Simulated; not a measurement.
# Quasiparticle gap of HfSSe/HfSSe (1T bilayer), part 2 of 2

How far does one-shot GW move the PBE gap of HfSSe/HfSSe (1T bilayer)?

PBE, then G0W0 on it, plane waves, PAW. Known limits of the many-body steps: finite bands, screening cutoff and k mesh; no spin-orbit coupling in G0W0.

So far. Step 2 (Bands along the symmetry lines): Over mesh and path the gap is 0.656 eV, from k = Γ to k = (0.500, 0.000, 0.000). The least direct gap found is 1.544 eV, at k = Γ. The program's warnings for this run: xc potential rough in thin density. Step 3 (G0W0 on the 6×6×1 mesh): Over 4 of 7 irreducible mesh points the G0W0 gap is 1.462 eV, from k = Γ to k = (0.000, -0.500, 0.000). The PBE gap of this run on the mesh is 0.656 eV.

In doubt: masses and optical values from hybrid runs of this build are listed as unsure (in some of the runs), which bears on the screening that GW takes from such a start.

## 4. Spin-orbit coupling in PBE

This run has two-component orbitals with spin-orbit coupling.

This step: DFT, PBE with spin-orbit coupling, plane waves, PAW; PAW set soft_1.

input.yaml reads:

```yaml
crystal:
  lattice:
    - [3.6753559901, 0.0, 0.0]
    - [-1.837677995, 3.1829516553, 0.0]
    - [0.0, 0.0, 41.1]
  atoms:
    - { symbol: Hf, position: [0.0, 0.0, 0.4308815374] }
    - { symbol: S, position: [0.3333333333, 0.6666666667, 0.4648873815] }
    - { symbol: Se, position: [0.6666666667, 0.3333333333, 0.3911806764] }
    - { symbol: Hf, position: [0.0, 0.0, 0.5691184626] }
    - { symbol: S, position: [0.6666666667, 0.3333333333, 0.5351126185] }
    - { symbol: Se, position: [0.3333333333, 0.6666666667, 0.6088193236] }
  periodic: [true, true, false]
kpoints:
  mp_grid: { grid: [6, 6, 1] }
  band_path:
    path: [[0.0, 0.0, 0.0], [0.5, 0.0, 0.0], [0.3333333333, 0.3333333333, 0.0]]
    npoints: 1
hamiltonian:
  xc: pbe
  pseudopotentials: { kind: paw_fr, paw: { folder: soft_1 } }
scf:
  occupations: { method: fermi_dirac, width: 0.02 }
  n_extra_bands: 12
magnetization:
  noncollinear: true
  spin_orbit: true
output:
  eigenvalues: true
  write_density: true
  write_potential: true
  elf: true
  volumetric_format: npy
```

On the command line:

```bash
$ dft run input.yaml --threads 4 --pin off --max-ram 17510MiB --backend cpu --events-out ev --progress --plain --runs-dir out
```

Numbers of over 12 decimals in the logs are rounded to 6 here.

The log of the run:

```text
[...]
non-collinear run that drives no moment, with spin-orbit: no starting moment large enough to seed its density (crystal.atoms[].spin), no starting occupations that ask for one, no magnetisation constraint and no magnetic field, so the semilocal B_xc is pinned to zero
Crystal: 6 atoms, lattice volume = 480.808 Å³
Basis set: ecut = 420 eV, 9365 PW (Γ)
Bands: 108, of which v1, the nominal top of the filled ones, is band 96 counted from 1 (95 counted from 0)
Symmetry: 12 space group operations + 12 with time reversal
[...]
k-points: 7 of 36
Projection manifold: j_resolved (fully-relativistic pseudo-atomic orbitals)
[...]
SCF iter   1: F=—  HF=-44234.375463 eV  |F-HF|=—  |Δ(HF+E_count)|=         —  Δρ=2.55e-2  dr2=4.95e0  dr2_m=0.00e0 (ungated)  ethr=3.10e-3  |M|=0.00e0 ∫|m|=0.00e0 μB  |m|>n=0.0e0 m-floor=0.0e0 τ_xc=0.0e0  β_m=0.30  ⟨swp⟩=11.7  Hψ=2533  notcnv=0
[...]
spin=Noncollinear: Resta preconditioning applied to the charge; magnetization (m_x, m_y, m_z) channels mix plain (no charge-response kernel on spin).
SCF iter   2: F=—  HF=-44233.291128 eV  |F-HF|=—  |Δ(HF+E_count)|=    1.08e0  Δρ=1.47e-2  dr2=1.33e0  dr2_m=0.00e0 (ungated)  ethr=3.10e-3  |M|=0.00e0 ∫|m|=0.00e0 μB  |m|>n=0.0e0 m-floor=0.0e0 τ_xc=0.0e0  β_m=0.44  ⟨swp⟩=3.3  Hψ=571  notcnv=0  defer=48
[...]
SCF iter  11: F=-44232.983280 eV  HF=-44232.983280 eV  |F-HF|=8.50e-9  |Δ(HF+E_count)|=   2.96e-7  Δρ=2.45e-6  dr2=2.83e-8  dr2_m=0.00e0 (ungated)  ethr=1.04e-10  |M|=0.00e0 ∫|m|=0.00e0 μB  |m|>n=0.0e0 m-floor=0.0e0 τ_xc=0.0e0  ⟨swp⟩=15.0  Hψ=2157  notcnv=0
SCF 1 converged in 11 iterations: F = -44232.983280 eV  dr2 = 2.83e-8
[...]
SCF converged after 11 iterations
Magnetization: |M| = 0.0000 μB,  M = (+0.0000, +0.0000, +0.0000) μB
Absolute magnetization: 0.0000 μB (∫|m|)
  site 0: m = (+0.0000, +0.0000, +0.0000) μB, |m| = 0.0000 μB  (R = 1.05 Å)
  site 1: m = (+0.0000, +0.0000, +0.0000) μB, |m| = 0.0000 μB  (R = 1.05 Å)
  site 2: m = (+0.0000, +0.0000, +0.0000) μB, |m| = 0.0000 μB  (R = 1.10 Å)
  site 3: m = (+0.0000, +0.0000, +0.0000) μB, |m| = 0.0000 μB  (R = 1.05 Å)
  site 4: m = (+0.0000, +0.0000, +0.0000) μB, |m| = 0.0000 μB  (R = 1.05 Å)
  site 5: m = (+0.0000, +0.0000, +0.0000) μB, |m| = 0.0000 μB  (R = 1.10 Å)
Free energy (F): -44232.983280 eV
[...]
Internal energy: -44232.983279 eV  (E = F + TS)
E sigma→0 (E₀):  -44232.983279 eV
Entropy (-TS):   -0.000000 eV (-0.000 meV/atom)
Fermi energy:    -5.310003 eV
[...]
--- Band table (eV; the first three rows and the last of 7) ---
  k-point 0: bands = [... 92 lower, -5.6355, -5.6355, -5.5631, -5.5631, -4.1730, -4.1730, -4.1591, -4.1591, ... 8 higher]
  k-point 1: bands = [... 92 lower, -6.3607, -6.3607, -6.2102, -6.2102, -4.3131, -4.3131, -4.2730, -4.2730, ... 8 higher]
  k-point 2: bands = [... 92 lower, -6.8190, -6.8190, -6.6655, -6.6655, -4.8421, -4.8421, -4.7849, -4.7849, ... 8 higher]
  k-point 6: bands = [... 92 lower, -7.8025, -7.8025, -7.7866, -7.7866, -3.4906, -3.4906, -3.3117, -3.3117, ... 8 higher]
```

The job ended after 56 s (4 threads of Arm Neoverse V1, shared host; peak memory 3.1 GiB).

Numbers from this step:

```yaml
gap: 0.5281 eV
valence_top_at: Γ
conduction_bottom_at: M
least_direct_gap: 1.390 eV
cell_height: 41.10 Å
thickness_between_outer_atoms: 8.945 Å
ionisation_potential_top_face: 5.563 eV
electron_affinity_top_face: 5.035 eV
```

Over mesh and listed points the gap is 0.528 eV, from k = Γ to k = (0.500, 0.000, 0.000). The least direct gap found is 1.390 eV, at k = Γ. PBE+SOC against PBE: 0.528 − 0.656 = −0.128 eV, with the same mesh, set of files (read in its fully relativistic form for the spin-orbit run) and cutoff, and both edges at the same k points. The spin-orbit run sees mesh and listed points alone, so its gap is an upper bound: the coupling can move an edge off these points, and the change over the zone, its sign included where it is small, is not known. The program's warnings for this run: xc potential rough in thin density.

## 5. The runs together

Each gap is the least one over the points named; times are wall times on shared hosts, not benchmarks. A G0W0 time includes the run's own self-consistent start. Runs with listed points see these and the mesh alone, so an edge that moves elsewhere is missed. Rows marked * are further runs, not shown as steps, whose inputs differ from the G0W0 step on the same start in the columns given; solver thresholds can differ too. Symmetry makes (0.500, 0.000, 0.000) and (0.000, -0.500, 0.000) one point.

```tsv
level	mesh	files, cutoff	bands summed, screening	points	gap (eV)	valence top	conduction bottom	least direct gap (eV)	time
PBE	6×6×1	soft_1 PAW, 420 eV	-	mesh and path	0.656	Γ	(0.500, 0.000, 0.000)	1.544	9.1 s
PBE+SOC	6×6×1	soft_1 PAW, 420 eV	-	mesh and listed points	0.528	Γ	(0.500, 0.000, 0.000)	1.390	56 s
G0W0@PBE*	6×6×1	soft_1 PAW, 420 eV	334, 41 eV	4 of 7 irreducible mesh points	1.370	Γ	(0.000, -0.500, 0.000)	2.397	2.5 min
G0W0@PBE	6×6×1	soft_1 PAW, 420 eV	757, 75 eV	4 of 7 irreducible mesh points	1.462	Γ	(0.000, -0.500, 0.000)	2.466	12 min
```

## 6. Outcome

* PBE gap over mesh and path: 0.656 eV, from k = Γ to k = (0.500, 0.000, 0.000)
* G0W0@PBE gap over 4 of 7 irreducible mesh points: 1.462 eV, from k = Γ to k = (0.000, -0.500, 0.000)
* PBE+SOC gap over mesh and listed points: 0.528 eV
* GW settings: 6×6×1 mesh, 709 empty bands, screening to 75 eV, PAW set soft_1 files
* known limits: finite bands, screening cutoff and k mesh; no spin-orbit coupling in G0W0

In words: Over 4 of 7 irreducible mesh points the G0W0 gap is 1.462 eV, from k = Γ to k = (0.000, -0.500, 0.000). The PBE gap of this run on the mesh is 0.656 eV. The two states that bound the G0W0 gap lie that far apart at the start, so the correction of the gap is 1.462 − 0.656 = +0.806 eV. The valence state moves by −6.091 − (−5.707) = −0.384 eV and the conduction state by −4.630 − (−5.050) = +0.420 eV, on the run's own scale; with 334 bands the edge states move by −0.082 and +0.631 eV, so the split between the edges depends on the bands and cutoff. Both edges that PBE shows over mesh and path lie at k points where levels were corrected. Levels at other points were not corrected, so a lower G0W0 gap elsewhere in the zone is not ruled out. From 334 bands and 41 eV to 757 bands and 75 eV the gap moves by 1.462 − 1.370 = +0.092 eV; bands and screening cutoff rise together, so their parts are not told apart. Two runs can't test a law of convergence, so the limit is not known. G0W0 on other starts in this series, not shown as steps and not all at these settings: 1.789 eV on HSE06 (6×6×1, soft_1 PAW, 377 bands, 45 eV). PBE+SOC against PBE: 0.528 − 0.656 = −0.128 eV, with the same mesh, set of files (read in its fully relativistic form for the spin-orbit run) and cutoff, and both edges at the same k points. The spin-orbit run sees mesh and listed points alone, so its gap is an upper bound: the coupling can move an edge off these points, and the change over the zone, its sign included where it is small, is not known. What spin-orbit coupling does to the G0W0 levels was not computed, so no sum with the G0W0 gap is formed. The G0W0 runs are scalar-relativistic. No pair of G0W0 runs that differ in the mesh alone is shown (6×6×1 is a supercell whose nearest images lie 22 Å apart), so the error from the mesh is not known here. G0W0 is shown with one set of atomic data (soft_1 PAW), so the error from the files is not known here.

[Paths, hosts, dates, memory and timing lines, banners, echoed tables and standing remarks are left out of the program output.]

[Logs are printed without paths, hosts, clocks, repeated set-up lines and the standing remarks that a program may print on its own settings, such as how far it seeks lower states.]

[Runs of the session that timed out or met a known fault of the program may be left out.]

[Cells called generated may have been cut or substituted from an entry of the Crystallography Open Database or the Materials Project.]

[Hosts, paths, dates, database ids (printed as entryN), source tags and the programs' standing remarks are cut or masked in the printed files.]
